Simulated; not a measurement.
# Simulated STM of Au(111)-c(4x2)-Li, fcc site, part 2 of 3

What would an STM show on Au(111)-c(4x2)-Li, fcc site at several biases?

Plane-wave DFT, PBE, built-in PAW (the session's first sound run).

So far, work function, upper face (eV): step 2 (relaxing the slab) 2.38.

**3. Band densities for the images**

This step: plane-wave DFT, PBE, built-in PAW; Tersoff-Hamann images.

In the Tersoff-Hamann model the current follows the density of the states between the Fermi level and the bias, at the tip's place. That density is a faint tail, so the mesh is dense, empty bands are added and converged tightly, and narrow windows give the spectrum.

File input.yaml:

```yaml
crystal:
  lattice:
    - [5.7699913345, 0.0, 0.0]
    - [0.0, 4.9969590753, 0.0]
    - [0.0, 0.0, 26.1819467199]
  atoms:
    - { symbol: Au, position: [0.0, 0.0, 0.3246511839] }
    - { symbol: Au, position: [0.25, 0.5, 0.3246511839] }
    - { symbol: Au, position: [0.5, 0.0, 0.3246511839] }
    - { symbol: Au, position: [0.75, 0.5, 0.3246511839] }
    - { symbol: Au, position: [0.0, 0.66666667, 0.4146211592] }
    - { symbol: Au, position: [0.25, 0.16666667, 0.4146211592] }
    - { symbol: Au, position: [0.5, 0.66666667, 0.4146211592] }
    - { symbol: Au, position: [0.75, 0.16666667, 0.4146211592] }
    - { symbol: Au, position: [-0.0004539684, 0.3421218027, 0.5086088992] }
    - { symbol: Au, position: [0.25, 0.8417843615, 0.5076662445] }
    - { symbol: Au, position: [0.5004539684, 0.3421218027, 0.5086088992] }
    - { symbol: Au, position: [0.75, 0.839744354, 0.5080907729] }
    - { symbol: Au, position: [-0.0035654555, 0.0080283588, 0.6046135056] }
    - { symbol: Au, position: [0.25, 0.516821414, 0.6062217121] }
    - { symbol: Au, position: [0.5035654555, 0.0080283588, 0.6046135056] }
    - { symbol: Au, position: [0.75, 0.50676204, 0.6087529802] }
    - { symbol: Li, position: [0.25, 0.1697888006, 0.6784259416] }
kpoints:
  mp_grid: { grid: [10, 12, 1] }
hamiltonian:
  xc: pbe
scf:
  occupations: { method: fermi_dirac, width: 0.05 }
  convergence: { dr2_threshold: 1.0e-09 }
  n_extra_bands: 33
efield:
  axis: 3
  dipole_correction: true
  ramp_position: 0.97
  ramp_width: 0.06
output:
  band_densities:
    - { e_range: [-0.3, 0] }
    - { e_range: [-1.0, 0] }
    - { e_range: [-2.0, 0] }
    - { e_range: [0, 0.3] }
    - { e_range: [0, 1.0] }
    - { e_range: [0, 2.0] }
    - { e_range: [-2.0, -1.8] }
    - { e_range: [-1.8, -1.6] }
    - { e_range: [-1.6, -1.4] }
    - { e_range: [-1.4, -1.2] }
    - { e_range: [-1.2, -1.0] }
    - { e_range: [-1.0, -0.8] }
    - { e_range: [-0.8, -0.6] }
    - { e_range: [-0.6, -0.4] }
    - { e_range: [-0.4, -0.2] }
    - { e_range: [-0.2, 0.0] }
    - { e_range: [0.0, 0.2] }
    - { e_range: [0.2, 0.4] }
    - { e_range: [0.4, 0.6] }
    - { e_range: [0.6, 0.8] }
    - { e_range: [0.8, 1.0] }
    - { e_range: [1.0, 1.2] }
    - { e_range: [1.2, 1.4] }
    - { e_range: [1.4, 1.6] }
    - { e_range: [1.6, 1.8] }
    - { e_range: [1.8, 2.0] }
  band_residual_tolerance: 0.0001
  dos: { projected: true, e_range: [-5, 4] }
  write_potential: true
  write_density: true
  volumetric_format: npy
```

On the command line:

```
> dft run input.yaml --threads 8 --pin off --max-ram 12288MiB --backend cpu --events-out ev --progress --plain --runs-dir out
```

Numbers of over 12 decimals in the logs are rounded to 6 here.

The log of the run:

```text
[...]
Crystal: 17 atoms, lattice volume = 754.889 Å³
Basis set: ecut = 420 eV, 14769 PW (Γ)
Bands: 187, of which v1, the nominal top of the filled ones, is band 154 counted from 1 (153 counted from 0)
Symmetry: 2 space group operations
[...]
k-points: 42 of 120 (time reversal used)
[...]
SCF iter   1: F=—  HF=-210592.432257 eV  |F-HF|=—  |Δ(HF+E_count)|=         —  Δρ=2.99e-3  dr2=1.20e0  ethr=1.77e-3  p=0.433 e·Å  D=1.04e-1 V/Å  ΔV_dip=-2.72 eV  dr2_dipole=3.95e-4  V_vac-E_F(+/−)=2.00/4.72 eV  ⟨swp⟩=6.7  Hψ=30975  notcnv=0  defer=608
[...]
SCF iter  10: F=-210592.364475 eV  HF=-210592.364475 eV  |F-HF|=1.16e-10  |Δ(HF+E_count)|=   5.82e-9  Δρ=2.01e-7  dr2=3.09e-10  ethr=1.00e-12  p=0.443 e·Å  D=1.06e-1 V/Å  ΔV_dip=-2.78 eV  dr2_dipole=1.46e-12  V_vac-E_F(+/−)=2.39/5.17 eV  ⟨swp⟩=19.6  Hψ=38142  notcnv=0
SCF 1 converged in 10 iterations: F = -210592.364475 eV  dr2 = 3.09e-10
[...]
SCF converged after 10 iterations
Free energy (F): -210592.364475 eV
[...]
Internal energy: -210592.318652 eV  (E = F + TS)
E sigma→0 (E₀):  -210592.341563 eV
Entropy (-TS):   -0.045823 eV (-2.695 meV/atom)
Fermi energy:    5.109774 eV
Dipole field:    D = 0.106145 V/Å  (p = 0.442814 e·Å, saw-weighted, corrected)
Work function:   Φ+ = 2.3874 eV   Φ− = 5.1665 eV
[...]
--- Band table (eV; the first three rows and the last of 42) ---
  k-point 0: bands = [... 150 lower, 5.1177, 5.1565, 5.1625, 5.6237, 5.6811, 6.0272, 6.3569, 6.5311, ... 29 higher]
  k-point 1: bands = [... 150 lower, 5.0103, 5.1533, 5.1562, 5.2275, 5.6208, 5.6721, 6.0746, 6.5885, ... 29 higher]
  k-point 2: bands = [... 150 lower, 4.2105, 5.1455, 5.1464, 5.3761, 5.4232, 5.6150, 5.6556, 6.5840, ... 29 higher]
  k-point 41: bands = [... 150 lower, 3.4449, 3.4853, 3.4934, 4.3489, 4.3991, 4.4351, 4.4917, 6.2612, ... 29 higher]
--- Band densities, each state counted as filled ---
  window                                       electrons  max residual (eV)  cut levels
  e_range: [-0.3, 0]                            1.350000             3.8e-6           0
  e_range: [-1, 0]                              4.983333             3.8e-6           0
  e_range: [-2, 0]                             18.783333             3.8e-6           0
  e_range: [0, 0.3]                             1.683333             3.0e-5           0
  e_range: [0, 1]                               5.666667             3.4e-5           0
  e_range: [0, 2]                              11.366667             3.4e-5           0
  e_range: [-2, -1.8]                           6.483333             1.7e-6           0
  e_range: [-1.8, -1.6]                         3.966667             1.7e-6           0
  e_range: [-1.6, -1.4]                         1.616667             1.7e-6           0
  e_range: [-1.4, -1.2]                         1.066667             1.6e-6           0
  e_range: [-1.2, -1]                           0.666667             1.3e-6           0
  e_range: [-1, -0.8]                           1.133333             1.5e-6           0
  e_range: [-0.8, -0.6]                         0.900000             1.7e-6           0
  e_range: [-0.6, -0.4]                         1.000000             2.0e-6           0
  e_range: [-0.4, -0.2]                         1.083333             2.0e-6           0
  e_range: [-0.2, 0]                            0.866667             3.8e-6           0
  e_range: [0, 0.2]                             1.183333             2.5e-5           0
  e_range: [0.2, 0.4]                           0.966667             3.0e-5           0
  e_range: [0.4, 0.6]                           1.333333             3.4e-5           0
  e_range: [0.6, 0.8]                           0.900000             3.1e-5           0
  e_range: [0.8, 1]                             1.283333             2.9e-5           0
  e_range: [1, 1.2]                             0.900000             3.2e-5           0
  e_range: [1.2, 1.4]                           0.950000             2.8e-5           0
  e_range: [1.4, 1.6]                           1.333333             3.3e-5           0
  e_range: [1.6, 1.8]                           1.250000             3.4e-5           0
  e_range: [1.8, 2]                             1.266667             3.2e-5           0
```

The job ended after 4.6 min (8 threads of Arm Neoverse N1, shared host; peak memory 8.6 GiB; 36 min of CPU time).

The column dr2 measures how far the density is from self-consistency, as an energy; F and HF (Harris–Foulkes) agree once it is small.

Numbers from this step:

```
energy at zero smearing        : -210592.3416 eV
work function, upper face      : 2.387 eV
work function, lower face      : 5.167 eV
dipole along the normal        : 0.4428 e·Å
decay constant at -0.3 V       : 0.8331 Å⁻¹
decay constant at -1 V         : 0.8790 Å⁻¹
decay constant at -2 V         : 0.9037 Å⁻¹
decay constant at +0.3 V       : 0.8092 Å⁻¹
decay constant at +1 V         : 0.6827 Å⁻¹
step between the vacuum levels : -2.779 eV
```

Tip height over the top atom over a1 and a2. Constant current at the density 2.252e-04 e/Å^3, sample bias +1 V.

Values in Å, 12 rows by 16 columns, each cell a mean:
```
3.00 3.08 3.14 3.18 3.20 3.18 3.14 3.07 2.97 2.87 2.77 2.70 2.67 2.71 2.79 2.89
2.95 3.03 3.10 3.14 3.15 3.13 3.09 3.02 2.92 2.82 2.72 2.65 2.62 2.66 2.74 2.83
2.90 2.99 3.05 3.09 3.11 3.09 3.04 2.97 2.87 2.76 2.67 2.60 2.57 2.61 2.68 2.78
2.88 2.97 3.04 3.08 3.10 3.08 3.03 2.96 2.85 2.75 2.65 2.58 2.56 2.59 2.67 2.77
2.91 2.99 3.06 3.11 3.12 3.10 3.05 2.98 2.87 2.77 2.68 2.61 2.59 2.62 2.69 2.79
2.95 3.03 3.10 3.14 3.16 3.14 3.09 3.02 2.92 2.81 2.72 2.65 2.63 2.66 2.74 2.83
3.01 3.09 3.16 3.20 3.21 3.19 3.15 3.08 2.98 2.88 2.79 2.72 2.69 2.73 2.80 2.90
3.05 3.14 3.20 3.24 3.25 3.23 3.19 3.12 3.02 2.92 2.83 2.76 2.74 2.77 2.85 2.94
3.09 3.17 3.23 3.27 3.28 3.26 3.22 3.16 3.06 2.96 2.87 2.80 2.77 2.81 2.88 2.98
3.10 3.18 3.24 3.27 3.29 3.27 3.23 3.17 3.07 2.97 2.88 2.81 2.78 2.82 2.90 2.99
3.09 3.17 3.22 3.26 3.27 3.26 3.22 3.15 3.06 2.96 2.87 2.79 2.77 2.80 2.88 2.98
3.06 3.14 3.20 3.23 3.24 3.23 3.19 3.13 3.03 2.93 2.83 2.76 2.73 2.77 2.85 2.95
```
Columns: a1 from 0 to 0.95; rows upwards: a2 from 0 to 0.944.

Tip height over the top atom over a1 and a2. Constant current at the density 2.331e-05 e/Å^3, sample bias -0.3 V.

Ten even steps from '0' (2.71 Å) to '9' (3.21 Å):
```
56788888765432111234
56778887765422111224
45677777654321000123
45677777654321000123
45667776654210000012
45667776654210000012
45677777654321000123
45677877654321000123
56778887765422111224
56788888765432111234
67889998876543222345
67899999876543222345
67899999876543323345
78899999887643333346
78899999887643333346
77899999877543323345
67899999876543222345
67889998876543222345
```
Columns: a1 from 0 to 0.95; rows upwards: a2 from 0 to 0.944.

Tip height over the top atom over a1 and a2. Constant current at the density 8.333e-07 e/Å^3, sample bias -0.3 V.

Ten even steps from '_' (4.87 Å) to '@' (5.10 Å):
```
++**##%%%%%%%%%%##**++==--::......::--==
++**##%%%%%%%%%%##**++--::....__....::--
==++**##%%%%%%##**++==--::..______..::--
==++**####%%####**++==--::..______..::--
==++**####%%####**++==--..__________..--
==++**####%%####**++==--..__________..--
==++**####%%####**++==--::..______..::--
==++**##%%%%%%##**++==--::..______..::--
++**##%%%%%%%%%%##**++--::..______..::--
++**##%%%%@@%%%%##**++==--::......::--==
++**##%%@@@@@@%%##**++==--::......::--==
**##%%@@@@@@@@@@%%##**==--::::::::::--==
**##%%@@@@@@@@@@%%##**++==--::::::--==++
**##%%@@@@@@@@@@%%##**++==--::::::--==++
**##%%@@@@@@@@@@%%##**++==--::::::--==++
**##%%@@@@@@@@@@%%##**++==--::::::--==++
**##%%@@@@@@@@@@%%##**++--::::::::::--++
++**##%%@@@@@@%%##**++==--::::..::::--==
```
Columns: a1 from 0 to 0.95; rows upwards: a2 from 0 to 0.944.

Tip height over the top atom over a1 and a2. Constant current at the density 6.929e-05 e/Å^3, sample bias -2 V.

Ten even steps from '_' (2.76 Å) to '@' (3.17 Å):
```
++**##%%%%%%%%%%##**++==--::......::--==
++**####%%%%%%####**++==::..........::==
==++**####%%####**++==--::..______..::--
==++**##########**++==--....______....--
==++****######****++==::..__________..::
==++****######****++==::..__________..::
==++**##########**++==--....______....--
==++**####%%####**++==--::..______..::--
++**####%%%%%%####**++--::::......::::--
++**##%%%%@@%%%%##**++==--::......::--==
**##%%%%@@@@@@%%%%##**++----::::::----++
**##%%@@@@@@@@@@%%##**++==--::::::--==++
**##%%@@@@@@@@@@%%##**++==----::----==++
##%%%%@@@@@@@@@@%%%%##++==----------==++
##%%%%@@@@@@@@@@%%%%##**==----------==**
##%%%%@@@@@@@@@@%%%%##++==----::----==++
**##%%@@@@@@@@@@%%##**++==--::::::--==++
**##%%%%@@@@@@%%%%##**++==--::::::--==++
```
Columns: a1 from 0 to 0.95; rows upwards: a2 from 0 to 0.944.

Density over a1 and a2. Constant height 5 Å over the top atom, sample bias -0.3 V.

Ten even steps from '_' (6.79 × 1e-7 e/Å³) to '@' (9.98 × 1e-7 e/Å³):
```
==++####%%%%%%####++==--::..........::--
==++**##%%%%%%##**++==--::..______..::--
==++**##########**++==::....______....::
--++****######****++--::..__________..::
--==++**######**++==--::..__________..::
--==++**######**++==--::..__________..::
--++****######****++--::..__________..::
==++**##########**++==::....______....::
==++**##%%%%%%##**++==--::..______..::--
==++####%%%%%%####++==--::....__....::--
++**##%%%%@@%%%%##**++--::::......::::--
++**##%%@@@@@@%%##**++==--::......::--==
++**%%@@@@@@@@@@%%**++==--::::..::::--==
++##%%@@@@@@@@@@%%##++==--::::::::::--==
++##%%@@@@@@@@@@%%##++==--::::::::::--==
++**%%@@@@@@@@@@%%**++==--::::..::::--==
++**##%%@@@@@@%%##**++==--::......::--==
++**##%%%%@@%%%%##**++--::::......::::--
```
Columns: a1 from 0 to 0.95; rows upwards: a2 from 0 to 0.944.

The local density of states 4 A over the top atom by energy, zero at the Fermi level; values in e/(Å³ eV):

| energy (eV) | mean over the cell | over Li (atom 17) | over Au (atom 13) |
| --- | --- | --- | --- |
| -1.90 | 7.4e-7 | 8.7e-7 | 7.5e-7 |
| -1.70 | 1.3e-6 | 1.6e-6 | 1.3e-6 |
| -1.50 | 3.9e-6 | 4.7e-6 | 4.0e-6 |
| -1.30 | 1.5e-6 | 1.8e-6 | 1.5e-6 |
| -1.10 | 4.9e-6 | 6.1e-6 | 5.0e-6 |
| -0.90 | 4.4e-6 | 5.4e-6 | 4.6e-6 |
| -0.70 | 8.1e-6 | 1.0e-5 | 8.4e-6 |
| -0.50 | 4.5e-6 | 5.6e-6 | 4.5e-6 |
| -0.30 | 1.0e-5 | 1.3e-5 | 1.0e-5 |
| -0.10 | 1.8e-5 | 2.4e-5 | 1.9e-5 |
| 0.10 | 1.7e-5 | 2.2e-5 | 1.8e-5 |
| 0.30 | 2.6e-5 | 3.4e-5 | 2.7e-5 |
| 0.50 | 5.2e-5 | 6.8e-5 | 5.4e-5 |
| 0.70 | 4.4e-5 | 6.0e-5 | 4.5e-5 |
| 0.90 | 1.6e-4 | 2.1e-4 | 1.6e-4 |
| 1.10 | 1.6e-4 | 2.1e-4 | 1.6e-4 |
| 1.30 | 2.2e-4 | 3.2e-4 | 2.3e-4 |
| 1.50 | 4.7e-4 | 7.0e-4 | 4.9e-4 |
| 1.70 | 0.00322 | 0.00420 | 0.00329 |
| 1.90 | 0.00435 | 0.00590 | 0.00449 |

States from -0.3 to 0 eV. The planar mean of the window's density by height over the top atom:

| height over the top atom (Å) | planar mean of the window's density (e/Å³) |
| --- | --- |
| 1.50 | 2.3e-4 |
| 1.75 | 1.6e-4 |
| 2.00 | 1.1e-4 |
| 2.25 | 7.6e-5 |
| 2.50 | 5.2e-5 |
| 2.75 | 3.5e-5 |
| 3.00 | 2.3e-5 |
| 3.25 | 1.6e-5 |
| 3.50 | 1.0e-5 |
| 3.75 | 6.8e-6 |
| 4.00 | 4.5e-6 |
| 4.25 | 3.0e-6 |
| 4.50 | 1.9e-6 |
| 4.75 | 1.3e-6 |
| 5.00 | 8.3e-7 |
| 5.25 | 5.4e-7 |
| 5.50 | 3.5e-7 |
| 5.75 | 2.3e-7 |
| 6.00 | 1.5e-7 |
| 6.25 | 9.8e-8 |
| 6.50 | 6.4e-8 |
| 6.75 | 4.2e-8 |

Projected DOS per atom over height of the atomic layer and energy from the Fermi level. Layers: Au4 Au4 Au4 Au4 Li from below.

Ten even steps from '_' (0.02 states/eV) to '@' (3.27 states/eV), each cell a mean:
```
__________
__________
__________
________..
________::
________::
__________
__________
__________
__________
__________
__________
__________
::......__
##%%##==__
##****##__
%%++##@@__
**==**%%__
##==++##__
@@####%%__
######%%__
==**##**__
```
Columns: height of the atomic layer (Å) from 8.5 to 17.8 (not evenly spaced); rows upwards: energy from the Fermi level (eV) from -4.97 to 3.92.

Band density in the cb plane at fractional x = 0.250, with atoms of Au and Li within 0.2 Å of it.

Values in units of 1e-2 Å⁻³, 7 rows by 16 columns, each cell a mean:
```
0.2 0.3 0.3 0.4 1.6 0.7 0.2 0.2 0.2 0.1 0.0 0.0 0.0 0.0 0.0 0.0
0.2 0.2 0.2 0.4 1.5 0.7 0.3 0.4 0.2 0.1 0.0 0.0 0.0 0.0 0.0 0.0
0.5 0.2 0.2 0.2 0.4 0.3 0.5 1.0 0.4 0.1 0.0 0.0 0.0 0.0 0.0 0.0
1.0 0.2 0.2 0.2 0.2 0.2 0.6 1.4 0.4 0.2 0.0 0.0 0.0 0.0 0.0 0.0
0.4 0.4 0.6 0.2 0.2 0.2 0.4 0.7 0.4 0.1 0.0 0.0 0.0 0.0 0.0 0.0
0.2 1.2 1.9 0.4 0.2 0.2 0.2 0.3 0.2 0.1 0.0 0.0 0.0 0.0 0.0 0.0
0.2 0.7 1.0 0.3 0.4 0.3 0.2 0.2 0.2 0.1 0.0 0.0 0.0 0.0 0.0 0.0
```
Columns run along c (16.0 Å, from fractional 0.34 to 0.95 of the cell), rows up along b (5.0 Å). Atoms in or near the plane, at fractional coordinates: Au at (0.41, 0.17), Au at (0.51, 0.84), Au at (0.61, 0.52), Li at (0.68, 0.17).

Band density in the cb plane at fractional x = 0.250, with atoms of Au and Li within 0.2 Å of it.

Ten steps, logarithmic in the rise over the least value, from '0' (0.00 Å⁻³) to '9' (0.11 Å⁻³), each cell a mean:
```
44345554446788754445555443321100000000000000
43334444457999865444554443221000000000000000
44334444457898764445554443211000000000000000
54334444445787654456665443211000000000000000
75334444444566543478876543221000000000000000
87434444334455442579976543321000000000000000
97433444334444433589966654321100000000000000
86334554434444443578866554321100000000000000
65446776544444443467665543321100000000000000
54467887644444443445555433211100000000000000
44578998754444443444554345111100000000000000
44468998654455443445554433111100000000000000
44456776544666544445555443221100000000000000
```
Columns run along c (16.0 Å, from fractional 0.34 to 0.95 of the cell), rows up along b (5.0 Å). Atoms in or near the plane, at fractional coordinates: Au at (0.41, 0.17), Au at (0.51, 0.84), Au at (0.61, 0.52), Li at (0.68, 0.17).

Band density in the cb plane at fractional x = 0.250, with atoms of Au and Li within 0.2 Å of it.

Ten steps, logarithmic in the rise over the least value, from '0' (0.00 Å⁻³) to '9' (0.50 Å⁻³), each cell a mean:
```
32223454336898653233333222110000000000000000
22122222258999863223333221100000000000000000
32122222257899863233333221100000000000000000
53222332235688642356543321100000000000000000
75322322223455432368864322100000000000000000
87422222222233222579865432110000000000000000
98522222222223222579865432110000000000000000
86324443222233222478854432110000000000000000
64246875422233222356644322110000000000000000
42368998632233222233333222000000000000000000
22479999742222221223332123000000000000000000
32368998632343322233333221000000000000000000
32246787433676432233333221100000000000000000
```
Columns run along c (16.0 Å, from fractional 0.34 to 0.95 of the cell), rows up along b (5.0 Å). Atoms in or near the plane, at fractional coordinates: Au at (0.41, 0.17), Au at (0.51, 0.84), Au at (0.61, 0.52), Li at (0.68, 0.17).

By hand: a state at energy E under a flat barrier decays with κ = 0.512 √(barrier in eV) Å⁻¹. For the window at +0.3 V the mean barrier is 2.39 − (+0.15) = 2.24 eV, so κ = 0.77 Å⁻¹ for states at the zone centre; the fit gives 0.81 Å⁻¹. It is larger, as for states with momentum along the surface, which decay faster.

Over the biases and setpoints the corrugation runs from 0.21 to 0.73 Å.

(Part 2 of 3 ends here.)

[Logs are printed without paths, hosts, clocks, repeated set-up lines and the standing remarks that a program may print on its own settings, such as how far it seeks lower states.]

[Hosts, paths, dates, database ids (printed as entryN), source tags and the programs' standing remarks are cut or masked in the printed files.]
